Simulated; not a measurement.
## HfO2 monolayer (2H): optical mode 4 E' to A1 single part against strain, fitted and tested on a withheld row

System: HfO2 monolayer (2H), 1 Hf and 2 O in the cell. From the study “HfO2 monolayer (2H): modes against uniaxial strain along a, the zigzag direction, with the width clamped”.

Method: DFT PBE, scalar-relativistic, plane waves, PAW; PAW set soft_1. Settings shared by all rows: cutoff 420 eV. The width is clamped, so the contraction across the strain that a free sheet shows is left out. These are harmonic frequencies at zero temperature: anharmonic shifts, linewidths and thermal expansion are left out. Spin-orbit coupling is left out, which can matter for the heavy elements here. The starting cell was built on a prototype and not taken from a measurement. Only the zone centre was solved, so an instability at another wavevector cannot show here. In a sheet the LO-TO splitting vanishes at the zone centre, so no such term is missing here.

Optical modes are counted from below at rest and tracked from member to member by their patterns, and modes that stay within 0.3 cm⁻¹ of each other stand once; imaginary frequencies occur in the series; the cell is clamped and the atoms are relaxed.

The table, with one value held back:

| strain (%) | optical mode 4 E' to A1 single part (cm⁻¹) |
| --- | --- |
| -3 | 381.18 |
| -2 | ? |
| -1 | 368.64 |
| 0 | 362.45 |
| 1 | 356.40 |
| 2 | 350.47 |
| 3 | 344.71 |
| 4 | 339.10 |
| 5 | 333.73 |

Fit the rows given and predict the optical mode 4 E' to A1 single part at strain = -2 %.

**Law.** A mode that keeps its pattern shifts smoothly with strain, linearly at first; a cubic holds the slope and its change. In symbols, ω = c0 + c1 x + c2 x² + c3 x³, x in %, with optical mode 4 E' to A1 single part in cm⁻¹.

**Fit.** Least squares on 8 rows gives c0 = 362.462, c1 = -6.1188, c2 = 0.053127 and c3 = 0.0042557.

| strain (%) | computed | fit | computed − fit |
| --- | --- | --- | --- |
| -3 | 381.18 | 381.182 | -0.002 |
| -1 | 368.64 | 368.630 | 0.010 |
| 0 | 362.45 | 362.462 | -0.012 |
| 1 | 356.40 | 356.401 | -0.001 |
| 2 | 350.47 | 350.471 | -0.001 |
| 3 | 344.71 | 344.699 | 0.011 |
| 4 | 339.10 | 339.109 | -0.009 |
| 5 | 333.73 | 333.728 | 0.002 |

At zero strain the mode shifts by -6.12 cm⁻¹, or -1.69 %, for each percent of strain.

**Prediction.** At strain = -2 % the law predicts 374.878 cm⁻¹. The computed value is 374.89 cm⁻¹, 0.012 above the prediction (under 0.1 % of it). The row lies between fitted rows, so this is an interpolation. The miss is 1.6 times the rms residual of the fit, 0.008.

Measured cost of this study's runs, whether or not they are used above (PBE, HfO2, 3 atoms, cutoff 420 eV), all on 4 threads of Arm Neoverse V2, shared host:

| run | k-mesh | runs | wall time |
| --- | --- | --- | --- |
| cell relaxation | 9×9×1 | 1 | 17 s |
| cell relaxation | 12×12×1 | 2 | 7.6 to 10 s each |
| DFPT phonons | 12×12×1 | 9 | 43 to 70 s each |
| relaxation of atoms | 12×12×1 | 8 | 21 to 31 s each |

[Hosts, paths, dates, database ids (printed as entryN), source tags and the programs' standing remarks are cut or masked in the printed files.]
